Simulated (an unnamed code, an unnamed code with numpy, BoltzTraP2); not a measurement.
# GaBAs2 (invented, CuAu-ordered zincblende type): band edges, effective masses and transport, part 2 of 3

How do electrons and holes move in GaBAs2 (invented, CuAu-ordered zincblende type)? Find the band edges, their curvature and the transport coefficients against doping.

unnamed code; DFT PBE, scalar-relativistic, plane waves, PAW.

So far, gap on the ground-state mesh (eV): step 2 (a first look on a coarse mesh) 0.872; step 3 (relaxing cell and atoms) 0.455; step 4 (relaxing cell and atoms, k-mesh 10×10×8, smearing width 0.02 eV) 0.424. The relaxed cell has a = 3.687, c = 5.420 Å (conventional setting).

### 6. Band mesh and path

Transport needs the bands over the whole zone. They are solved at fixed density on 16×16×12 points, with empty bands.

Input file input.yaml:

```yaml
crystal:
  lattice:
    - [3.687315644, 0.0, 0.0]
    - [0.0, 3.687315644, 0.0]
    - [0.0, 0.0, 5.4199892776]
  atoms:
    - { symbol: B, position: [0.0, 0.0, 0.0] }
    - { symbol: Ga, position: [0.5, 0.5, 0.5] }
    - { symbol: As, position: [0.0, 0.5, 0.2119998482] }
    - { symbol: As, position: [0.5, 0.0, 0.7880001518] }
kpoints:
  mp_grid: { grid: [10, 10, 8] }
  band_path:
    path:
      - [[0.0, 0.0, 0.0], [0.0, 0.5, 0.0], [0.5, 0.5, 0.0], [0.0, 0.0, 0.0], [0.0, 0.0, 0.5], [0.0, 0.5, 0.5], [0.5, 0.5, 0.5], [0.0, 0.0, 0.5]]
      - [[0.0, 0.5, 0.0], [0.0, 0.5, 0.5]]
      - [[0.5, 0.5, 0.0], [0.5, 0.5, 0.5]]
    npoints: 8
hamiltonian:
  xc: pbe
scf:
  occupations: { method: gaussian, width: 0.01 }
  n_extra_bands: 10
output:
  eigenvalues: true
  boltztrap: { nscf_kmesh: [16, 16, 12] }
checkpoint:
  read: start.run
  write: ck
  compress: false
  write_wavefunctions: false
  write_every: 100000
```

Started as:

```bash
$ dft run input.yaml --threads 2 --pin off --max-ram 5120MiB --backend cpu --events-out ev --progress --plain --runs-dir out
```

Numbers of over 12 decimals in the logs are rounded to 6 here.

The program printed:

```text
Warning: checkpoint.read: basis.xc_grid differs: saved 2, current 1 (points along each axis for each point of the dense box; where the key is left out runs that use forces, runs that use the stress, dielectric runs by a finite field, finite-displacement phonons, runs of phonons.displacement_patterns under a GGA or a meta-GGA, phonons by method: dfpt, dielectric runs by the response, runs on support functions, runs on [...]
[...]
Crystal: 4 atoms, lattice volume = 73.692 Å³
Basis set: ecut = 420 eV, 1443 PW (Γ)
Bands: 33, of which v1, the nominal top of the filled ones, is band 23 counted from 1 (22 counted from 0)
Symmetry: 8 space group operations
[...]
k-points: 105 of 800 (time reversal used)
[...]
SCF iter   1: F=—  HF=-13651.194905 eV  |F-HF|=—  |Δ(HF+E_count)|=         —  Δρ=5.61e-7  dr2=1.11e-10  ethr=2.50e-7  ⟨swp⟩=3.0  Hψ=22757  notcnv=0
eigensolver tolerance schedule: the retry pair's looser diagonalisation over-reported the residual by 1037119.24 of it (diagonalisation noise at an unbounded share of the residual, at the tolerance the schedule requests for it); recorded, not acted on — ethr = c·dr2/N_el stays at c = 1.0e-1
[...]
SCF iter   2: F=—  HF=-13651.194904 eV  |F-HF|=—  |Δ(HF+E_count)|=   1.14e-6  Δρ=2.48e-7  dr2=2.21e-11  ethr=1.00e-12  ⟨swp⟩=5.3  Hψ=12592  notcnv=0
SCF iter   3: F=-13651.194904 eV  HF=-13651.194904 eV  |F-HF|=7.28e-12  |Δ(HF+E_count)|=  5.46e-12  Δρ=1.74e-7  dr2=1.07e-11  ethr=1.00e-12  ⟨swp⟩=1.0  Hψ=7350  notcnv=0
SCF 1 converged in 3 iterations: F = -13651.194904 eV  dr2 = 1.07e-11
[...]
NSCF: frozen V_eff on 75 k-points
[...]
SCF converged after 3 iterations
Free energy (F): -13651.194904 eV
[...]
Internal energy: -13651.194904 eV  (E = F + TS)
E sigma→0 (E₀):  -13651.194904 eV
Fermi energy:    9.725999 eV
[...]
--- Band table (eV; the first three rows and the last of 105) ---
  k-point 0: bands = [... 19 lower, 5.6999, 8.9102, 9.5137, 9.5137, 10.1499, 10.2235, 11.4370, 12.5199, ... 6 higher]
  k-point 1: bands = [... 19 lower, 5.7472, 8.2687, 9.2797, 9.2797, 10.2071, 10.4707, 11.8146, 12.8232, ... 6 higher]
  k-point 2: bands = [... 19 lower, 5.8747, 7.1638, 8.8019, 8.8019, 10.2166, 10.7956, 12.4033, 13.0016, ... 6 higher]
  k-point 104: bands = [... 19 lower, 4.7460, 4.9271, 5.1141, 5.1141, 13.7804, 13.7804, 14.0145, 14.0248, ... 6 higher]
```

It took 16 s on 2 threads of Intel Xeon 6975P-C (Granite Rapids), shared host; peak memory 0.65 GiB; 31 s of CPU time.

The electronic bands at the labelled points (eV, zero at the Fermi level of the run; v1 is the highest filled band, c1 the lowest empty one):

| point | v4 | v3 | v2 | v1 | c1 | c2 | c3 | c4 |
| --- | --- | --- | --- | --- | --- | --- | --- | --- |
| Γ | -4.03 | -0.82 | -0.21 | -0.21 | 0.42 | 0.50 | 1.71 | 2.79 |
| halfway | -3.61 | -3.56 | -2.27 | -0.53 | 0.84 | 2.68 | 3.33 | 3.38 |
| X | -5.14 | -4.28 | -2.98 | -1.11 | 1.46 | 3.56 | 4.19 | 4.33 |
| halfway | -4.65 | -4.30 | -4.00 | -2.91 | 1.54 | 1.93 | 2.58 | 3.46 |
| M | -4.27 | -3.89 | -3.89 | -3.38 | 0.21 | 0.75 | 0.75 | 1.42 |
| halfway | -4.96 | -4.23 | -2.74 | -2.32 | 1.13 | 2.50 | 4.01 | 4.61 |
| Γ | -4.03 | -0.82 | -0.21 | -0.21 | 0.42 | 0.50 | 1.71 | 2.79 |
| halfway | -3.85 | -2.56 | -0.92 | -0.92 | 0.49 | 1.07 | 2.68 | 3.28 |
| Z | -3.62 | -3.62 | -1.52 | -1.52 | 0.60 | 1.17 | 3.21 | 3.90 |
| halfway | -3.31 | -3.04 | -2.44 | -1.25 | 1.22 | 2.70 | 3.23 | 3.33 |
| R | -2.94 | -2.12 | -2.10 | -0.97 | 0.37 | 0.89 | 3.07 | 4.03 |
| halfway | -4.88 | -3.83 | -2.96 | -2.95 | 2.27 | 2.52 | 3.45 | 3.54 |
| A | -4.98 | -4.80 | -4.61 | -4.61 | 4.05 | 4.05 | 4.29 | 4.30 |
| halfway | -4.54 | -4.49 | -2.46 | -1.73 | 1.86 | 2.28 | 4.35 | 4.39 |
| Z | -3.62 | -3.62 | -1.52 | -1.52 | 0.60 | 1.17 | 3.21 | 3.90 |
| jump to X | -5.14 | -4.28 | -2.98 | -1.11 | 1.46 | 3.56 | 4.19 | 4.33 |
| halfway | -3.57 | -3.26 | -2.96 | -1.04 | 1.14 | 2.41 | 3.39 | 4.08 |
| R | -2.94 | -2.12 | -2.10 | -0.97 | 0.37 | 0.89 | 3.07 | 4.03 |
| jump to M | -4.27 | -3.89 | -3.89 | -3.38 | 0.21 | 0.75 | 0.75 | 1.42 |
| halfway | -4.55 | -4.29 | -4.29 | -4.25 | 1.75 | 1.90 | 1.90 | 2.34 |
| A | -4.98 | -4.80 | -4.61 | -4.61 | 4.05 | 4.05 | 4.29 | 4.30 |

The path shows an indirect gap of 0.42 eV (valence top at Γ, conduction bottom at M). The least direct gap is 0.64 eV.

### 7. Effective masses

The curvature is taken from levels at small steps around each extremum, in 13 directions and at two step lengths.

input.yaml, the sections that differ from step 6:

```yaml
kpoints:
  mp_grid: { grid: [10, 10, 8] }
output:
  eigenvalues: true
  eigenstates:
    kpoints:
      - [-0.5, -0.5, 0.0]
      - [-0.495305164, -0.5, 0.0]
      - [-0.5, -0.495305164, 0.0]
      - [-0.5, -0.5, 0.006900945]
      - [-0.49668025, -0.49668025, 0.0]
      - [-0.49668025, -0.50331975, 0.0]
      - [-0.49668025, -0.5, 0.004879705]
      - [-0.49668025, -0.5, -0.004879705]
      [... 204 more points cut here ...]
# crystal, hamiltonian, scf, checkpoint: as in step 6
```

The program printed:

```text
[...]
Crystal: 4 atoms, lattice volume = 73.692 Å³
Basis set: ecut = 420 eV, 1443 PW (Γ)
Bands: 33, of which v1, the nominal top of the filled ones, is band 23 counted from 1 (22 counted from 0)
Symmetry: 8 space group operations
[...]
k-points: 105 of 800 (time reversal used)
[...]
SCF iter   3: F=-13651.194904 eV  HF=-13651.194904 eV  |F-HF|=7.28e-12  |Δ(HF+E_count)|=  5.46e-12  Δρ=1.74e-7  dr2=1.07e-11  ethr=1.00e-12  ⟨swp⟩=1.0  Hψ=7350  notcnv=0
SCF 1 converged in 3 iterations: F = -13651.194904 eV  dr2 = 1.07e-11
[...]
SCF converged after 3 iterations
Free energy (F): -13651.194904 eV
[...]
Internal energy: -13651.194904 eV  (E = F + TS)
E sigma→0 (E₀):  -13651.194904 eV
Fermi energy:    9.725999 eV
[...]
--- Band table (eV; the first three rows and the last of 105) ---
  k-point 0: bands = [... 19 lower, 5.6999, 8.9102, 9.5137, 9.5137, 10.1499, 10.2235, 11.4370, 12.5199, ... 6 higher]
  k-point 1: bands = [... 19 lower, 5.7472, 8.2687, 9.2797, 9.2797, 10.2071, 10.4707, 11.8146, 12.8232, ... 6 higher]
  k-point 2: bands = [... 19 lower, 5.8747, 7.1638, 8.8019, 8.8019, 10.2166, 10.7956, 12.4033, 13.0016, ... 6 higher]
  k-point 104: bands = [... 19 lower, 4.7460, 4.9271, 5.1141, 5.1141, 13.7804, 13.7804, 14.0145, 14.0248, ... 6 higher]
```

Elapsed: 11 s, on 2 threads; peak memory 0.57 GiB; 22 s of CPU time.

Numbers from this step:

* gap: 0.4245 eV
* least direct gap at the extrema: 0.6362 eV

Principal masses from central differences at 0.008 and 0.03 1/Å; none where several bands meet, where no mass tensor could be fitted or where the gap at the point is too small for a parabola. Band extrema:

| band | point | k1 | k2 | k3 | valleys in the zone | degeneracy | E - E_VBM (eV) | direct gap there (eV) | m1 (m_e) | m2 (m_e) | m3 (m_e) | DOS mass of one valley (m_e) | conductivity mass (m_e) | non-parabolicity (1/eV) |
| --- | --- | --- | --- | --- | --- | --- | --- | --- | --- | --- | --- | --- | --- | --- |
| conduction | M | -0.5 | -0.5 | 0 | 1 | 1 | 0.4245 | 3.597 | 0.163 | 0.335 | 0.335 | 0.264 | 0.248 | - |
| conduction | R | 0 | -0.5 | -0.5 | 2 | 1 | 0.582 | 1.336 | 0.153 | 0.217 | 0.463 | 0.249 | 0.225 | - |
| conduction | Γ | 0 | 0 | 0 | 1 | 1 | 0.6362 | 0.6362 | 0.118 | 0.118 | 0.146 | 0.127 | 0.126 | 3.5 |
| valence | Γ | 0 | 0 | 0 | 1 | 2 | 0 | 0.6362 | - | - | - | - | - | - |

Cartesian directions of the cell. Directional masses, by row:

| band | point | branch from the edge | offset from the edge (eV) | m along 100 (m_e) | m along 010 (m_e) | m along 001 (m_e) | m along 110 (m_e) | m along 101 (m_e) | m along 011 (m_e) | m along 111 (m_e) |
| --- | --- | --- | --- | --- | --- | --- | --- | --- | --- | --- |
| conduction | M | 1 | 0 | 0.334 | 0.334 | 0.163 | 0.334 | 0.22 | 0.22 | 0.249 |
| conduction | R | 1 | 0 | 0.153 | 0.462 | 0.217 | 0.229 | 0.179 | 0.296 | 0.225 |
| conduction | Γ | 1 | 0 | 0.119 | 0.119 | 0.146 | 0.118 | 0.131 | 0.131 | 0.126 |
| conduction | Γ | 2 | 0.0736 | 0.35 | 0.35 | - | 0.358 | 0.659 | 0.659 | 0.567 |
| valence | Γ | 1 | 0 | 2.43 | 2.43 | 0.302 | 0.257 | 0.538 | 0.538 | 0.27 |
| valence | Γ | 2 | 0 | 0.059 | 0.059 | 0.302 | 0.0741 | 0.0988 | 0.0988 | 0.0991 |

Band alignment, in eV, zero at the valence-band maximum:

|  | energy (eV) |
| --- | --- |
| conduction M | 0.42 |
| conduction R | 0.58 |
| conduction Γ | 0.64 |
| conduction Γ | 0.71 |
| valence Γ | 0.00 |
| valence Γ | 0.00 |

The refined gap is 0.424 eV, within a few meV of the value on the ground-state mesh.

### 8. Boltzmann transport at constant relaxation time

The bands are interpolated by star functions and summed on a fine mesh. With rigid bands and one relaxation time τ, the Seebeck coefficient is free of τ and the conductivities scale with it.

This step: DFT PBE, scalar-relativistic, plane waves, PAW (unnamed code with numpy post-processing).

Numbers from this step:

| Quantity | Value |
| --- | --- |
| hole density-of-states mass at 300 K | 0.749 m_e, all valleys |
| electron density-of-states mass at 300 K | 0.277 m_e, all valleys; rough where light |
| gap used | 0.4245 eV |

Rigid bands, constant relaxation time; rows that the mesh does not resolve are left out; y agrees with x. Transport, by row, the first 40 of 48 rows:

| T (K) | doping (cm^-3, + holes) | mu - E_VBM (eV) | S x (uV/K) | S z (uV/K) | sigma/tau x (1/(Ω m s)) | sigma/tau z (1/(Ω m s)) | kappa_e/tau x (W/(m K s)) | kappa_e/tau z (W/(m K s)) | S² sigma/tau x (W/(m K² s)) | S² sigma/tau z (W/(m K² s)) | R_H, B along z (cm³/C) | Lorenz number (1e-8 V²/K²) | conductivity mass (m_e) | minority/majority carriers | mean S with tau ~ 1/DOS (uV/K) |
| --- | --- | --- | --- | --- | --- | --- | --- | --- | --- | --- | --- | --- | --- | --- | --- |
| 300 | -1.00e21 | 0.8297 | -60.9 | -53.5 | 7.76e19 | 4.98e19 | 5.60e14 | 3.83e14 | 2.88e11 | 1.42e11 | -0.00363 | 2.44 | 0.412 | 1.90e-16 | -19.4 |
| 300 | -3.00e20 | 0.7139 | -93.4 | -55.6 | 2.31e19 | 2.13e19 | 1.81e14 | 1.67e14 | 2.02e11 | 6.59e10 | -0.015 | 2.61 | 0.375 | 5.50e-14 | 0.7 |
| 300 | -1.00e20 | 0.6269 | -103.8 | -69.4 | 7.43e18 | 1.02e19 | 6.67e13 | 7.70e13 | 8.01e10 | 4.91e10 | -0.0562 | 2.8 | 0.338 | 4.80e-12 | 4.6 |
| 300 | -3.00e19 | 0.5352 | -111 | -93.7 | 2.20e18 | 3.80e18 | 1.88e13 | 2.77e13 | 2.71e10 | 3.34e10 | -0.207 | 2.66 | 0.309 | 5.50e-10 | -36.1 |
| 300 | -1.00e19 | 0.4722 | -160.6 | -148.4 | 7.55e17 | 1.41e18 | 5.47e12 | 8.99e12 | 1.95e10 | 3.11e10 | -0.628 | 2.27 | 0.289 | 1.90e-8 | -99.4 |
| 300 | -3.00e18 | 0.4261 | -246.3 | -235.9 | 2.31e17 | 4.46e17 | 1.53e12 | 2.61e12 | 1.40e10 | 2.48e10 | -2.09 | 2.08 | 0.28 | 3.80e-7 | -184.9 |
| 300 | -1.00e18 | 0.3932 | -335.5 | -325.7 | 7.74e16 | 1.51e17 | 4.98e11 | 8.56e11 | 8.72e9 | 1.60e10 | -6.27 | 2.02 | 0.276 | 4.00e-6 | -273.7 |
| 300 | -1.00e17 | 0.3316 | -530.4 | -521.3 | 7.78e15 | 1.52e16 | 5.33e10 | 8.87e10 | 2.19e9 | 4.14e9 | -62.5 | 2.12 | 0.275 | 4.40e-4 | -469.3 |
| 300 | 1.00e17 | 0.1315 | 658 | 624.7 | 9.02e15 | 8.67e15 | 5.57e10 | 5.16e10 | 3.90e9 | 3.38e9 | 61.8 | 2.03 | 0.317 | 4.40e-4 | 602.2 |
| 300 | 1.00e18 | 0.0714 | 460.4 | 428.1 | 9.05e16 | 8.65e16 | 5.25e11 | 4.52e11 | 1.92e10 | 1.59e10 | 6.14 | 1.87 | 0.316 | 4.30e-6 | 407.3 |
| 300 | 3.00e18 | 0.0416 | 365.9 | 334.4 | 2.74e17 | 2.59e17 | 1.60e12 | 1.36e12 | 3.67e10 | 2.89e10 | 2.01 | 1.88 | 0.314 | 4.50e-7 | 313 |
| 300 | 1.00e19 | 0.0057 | 263.5 | 234.3 | 9.42e17 | 8.51e17 | 5.58e12 | 4.66e12 | 6.54e10 | 4.67e10 | 0.569 | 1.93 | 0.309 | 3.40e-8 | 211.1 |
| 300 | 3.00e19 | -0.036 | 175.3 | 151.1 | 3.00e18 | 2.46e18 | 1.82e13 | 1.46e13 | 9.20e10 | 5.62e10 | 0.161 | 2.01 | 0.3 | 2.30e-9 | 124.8 |
| 300 | 1.00e20 | -0.107 | 93 | 83.2 | 1.06e19 | 7.37e18 | 6.85e13 | 4.88e13 | 9.17e10 | 5.10e10 | 0.0362 | 2.17 | 0.296 | 4.30e-11 | 55.1 |
| 300 | 3.00e20 | -0.2196 | 45.5 | 46.2 | 2.92e19 | 1.90e19 | 2.04e14 | 1.34e14 | 6.05e10 | 4.05e10 | 0.0096 | 2.34 | 0.328 | 1.90e-13 | 17.4 |
| 300 | 1.00e21 | -0.4233 | 25.1 | 30.6 | 7.16e19 | 5.16e19 | 5.25e14 | 3.77e14 | 4.52e10 | 4.83e10 | 0.00249 | 2.44 | 0.434 | 2.10e-17 | 5.1 |
| 600 | -1.00e21 | 0.8116 | -113.9 | -100.3 | 7.60e19 | 5.03e19 | 1.05e15 | 7.72e14 | 9.86e11 | 5.06e11 | -0.00364 | 2.37 | 0.418 | 6.60e-9 | -31.4 |
| 600 | -3.00e20 | 0.683 | -167.7 | -121.5 | 2.30e19 | 1.99e19 | 3.70e14 | 3.29e14 | 6.46e11 | 2.93e11 | -0.0142 | 2.71 | 0.385 | 2.60e-7 | -12.2 |
| 600 | -1.00e20 | 0.5859 | -209 | -148.2 | 7.54e18 | 8.65e18 | 1.49e14 | 1.45e14 | 3.29e11 | 1.90e11 | -0.0497 | 3.12 | 0.356 | 5.20e-6 | -31.2 |
| 600 | -3.00e19 | 0.4919 | -256.9 | -197.9 | 2.24e18 | 3.16e18 | 5.07e13 | 5.13e13 | 1.48e11 | 1.24e11 | -0.183 | 3.33 | 0.332 | 1.10e-4 | -95.7 |
| 600 | -1.00e19 | 0.4196 | -321.2 | -267.6 | 7.52e17 | 1.15e18 | 1.83e13 | 1.86e13 | 7.76e10 | 8.22e10 | -0.567 | 3.46 | 0.319 | 0.0013 | -174.7 |
| 600 | -3.00e18 | 0.3514 | -389 | -349.9 | 2.34e17 | 3.65e17 | 9.42e12 | 8.36e12 | 3.54e10 | 4.47e10 | -1.78 | 5.44 | 0.309 | 0.016 | -265.8 |
| 600 | -1.00e18 | 0.2983 | -331.9 | -363.7 | 9.88e16 | 1.46e17 | 1.22e13 | 9.59e12 | 1.09e10 | 1.93e10 | -3.24 | 16.5 | - | 0.12 | -315.1 |
| 600 | -1.00e17 | 0.2494 | 35.7 | -148 | 6.80e16 | 8.02e16 | 1.60e13 | 1.48e13 | 86600000 | 1.76e9 | -0.028 | 36.2 | - | 0.78 | -224.7 |
| 600 | 1.00e17 | 0.2363 | 163.4 | -33.8 | 7.04e16 | 7.59e16 | 1.55e13 | 1.55e13 | 1.88e9 | 86800000 | 1.49 | 35.8 | - | 0.78 | -150.7 |
| 600 | 1.00e18 | 0.1877 | 430.8 | 330.3 | 1.23e17 | 1.03e17 | 9.70e12 | 1.19e13 | 2.28e10 | 1.12e10 | 2.87 | 15 | - | 0.12 | 205.7 |
| 600 | 3.00e18 | 0.1358 | 432.1 | 398 | 3.06e17 | 2.38e17 | 6.64e12 | 7.23e12 | 5.72e10 | 3.77e10 | 1.34 | 4.02 | 0.303 | 0.016 | 339.2 |
| 600 | 1.00e19 | 0.0713 | 344 | 323.7 | 9.99e17 | 7.57e17 | 1.19e13 | 9.87e12 | 1.18e11 | 7.94e10 | 0.415 | 2.03 | 0.307 | 0.0014 | 281.1 |
| 600 | 3.00e19 | 0.0059 | 253 | 236.9 | 3.02e18 | 2.22e18 | 3.36e13 | 2.60e13 | 1.93e11 | 1.24e11 | 0.131 | 1.88 | 0.307 | 1.40e-4 | 194.6 |
| 600 | 1.00e20 | -0.0841 | 158.8 | 150.7 | 1.01e19 | 6.91e18 | 1.16e14 | 8.58e13 | 2.54e11 | 1.57e11 | 0.0345 | 1.96 | 0.313 | 7.10e-6 | 105.5 |
| 600 | 3.00e20 | -0.2053 | 90.3 | 92.6 | 2.78e19 | 1.84e19 | 3.56e14 | 2.51e14 | 2.26e11 | 1.58e11 | 0.0099 | 2.17 | 0.343 | 2.30e-7 | 42.5 |
| 600 | 1.00e21 | -0.4135 | 52.1 | 59 | 7.09e19 | 5.12e19 | 1.04e15 | 7.35e14 | 1.93e11 | 1.78e11 | 0.00242 | 2.43 | 0.438 | 1.20e-9 | 11 |
| 900 | -1.00e21 | 0.7837 | -154.6 | -139.1 | 7.41e19 | 4.97e19 | 1.45e15 | 1.08e15 | 1.77e12 | 9.62e11 | -0.00357 | 2.23 | 0.427 | 3.40e-6 | -45 |
| 900 | -3.00e20 | 0.6371 | -225.3 | -181.5 | 2.26e19 | 1.83e19 | 5.14e14 | 4.54e14 | 1.15e12 | 6.02e11 | -0.0134 | 2.6 | 0.4 | 7.50e-5 | -44 |
| 900 | -1.00e20 | 0.5249 | -290.1 | -228 | 7.54e18 | 7.26e18 | 2.11e14 | 1.96e14 | 6.34e11 | 3.77e11 | -0.0441 | 3.08 | 0.379 | 9.50e-4 | -85 |
| 900 | -3.00e19 | 0.4164 | -354.9 | -290 | 2.32e18 | 2.50e18 | 1.05e14 | 8.83e13 | 2.92e11 | 2.10e11 | -0.147 | 4.64 | 0.36 | 0.013 | -156.4 |
| 900 | -1.00e19 | 0.3324 | -330 | -302.8 | 9.44e17 | 1.03e18 | 1.20e14 | 8.48e13 | 1.03e11 | 9.41e10 | -0.296 | 12.4 | - | 0.1 | -196.4 |
| 900 | -3.00e18 | 0.2741 | -136.7 | -187.8 | 6.33e17 | 6.30e17 | 1.55e14 | 1.12e14 | 1.18e10 | 2.22e10 | -0.167 | 24.8 | - | 0.44 | -145.9 |
| 900 | -1.00e18 | 0.2529 | -25.4 | -102.3 | 6.09e17 | 5.72e17 | 1.59e14 | 1.21e14 | 3.93e8 | 5.99e9 | -0.021 | 27.3 | - | 0.76 | -94.5 |
| 900 | -1.00e17 | 0.2431 | 27.9 | -56.6 | 6.13e17 | 5.59e17 | 1.58e14 | 1.23e14 | 4.77e8 | 1.79e9 | 0.0514 | 27.3 | - | 0.97 | -64.4 |

Mean of the diagonal. The Seebeck coefficient by p-type doping:

| p-type doping (cm^-3) | 300 K (μV/K) | 600 K (μV/K) | 900 K (μV/K) |
| --- | --- | --- | --- |
| 1.0e17 | 647 | 97.6 | 11 |
| 1.0e18 | 450 | 397 | 60.9 |
| 3.0e18 | 355 | 421 | 157 |
| 1.0e19 | 254 | 337 | 298 |
| 3.0e19 | 167 | 248 | 289 |
| 1.0e20 | 89.7 | 156 | 206 |
| 3.0e20 | 45.7 | 91.1 | 133 |
| 1.0e21 | 27 | 54.4 | 83.1 |

The density of states has structure finer than the step of the table below, so its rows give means over 0.1 eV, whole bins alone (the curve runs from -1.5 to 1.92 eV). Peaks (eV: height): -1.06: 1.50, -1.00: 1.58, -0.92: 1.56, 1.86: 2.69.

The density of states by energy, zero at the valence-band maximum; means over each step:

| energy (eV) | density of states (states/eV/cell) |
| --- | --- |
| -1.4 | 1.32 |
| -1.3 | 1.39 |
| -1.2 | 1.38 |
| -1.1 | 1.36 |
| -1.0 | 1.32 |
| -0.9 | 1.41 |
| -0.8 | 1.24 |
| -0.7 | 0.734 |
| -0.6 | 0.556 |
| -0.5 | 0.429 |
| -0.4 | 0.330 |
| -0.3 | 0.228 |
| -0.2 | 0.153 |
| -0.1 | 0.0913 |
| 0.0 | 0.0235 |
| 0.1 | 0 |
| 0.2 | 0 |
| 0.3 | 0 |
| 0.4 | 0.00235 |
| 0.5 | 0.0212 |
| 0.6 | 0.0596 |
| 0.7 | 0.221 |
| 0.8 | 0.533 |
| 0.9 | 0.920 |
| 1.0 | 1.23 |
| 1.1 | 1.32 |
| 1.2 | 1.43 |
| 1.3 | 1.56 |
| 1.4 | 1.73 |
| 1.5 | 1.83 |
| 1.6 | 1.93 |
| 1.7 | 2.06 |
| 1.8 | 2.31 |

The hot, lightly doped rows show conduction by both carriers. Its onset is set by the gap, which a semilocal level does not get right.

Settings: bands on 16×16×12 points, 1981 star functions (5 a point), sums on 96×96×63; no shift of the gap.

The thermal density-of-states mass of electrons, 0.28 mₑ, agrees with 0.26 mₑ from the curvature and the valley count.

(Continued in part 3 of 3.)

[Launcher and loader lines and one remark on files are left out of these logs.]

[Logs are printed without paths, hosts, clocks, repeated set-up lines and the standing remarks that a program may print on its own settings, such as how far it seeks lower states.]

[Hosts, paths, dates, database ids (printed as entryN), source tags and the programs' standing remarks are cut or masked in the printed files.]
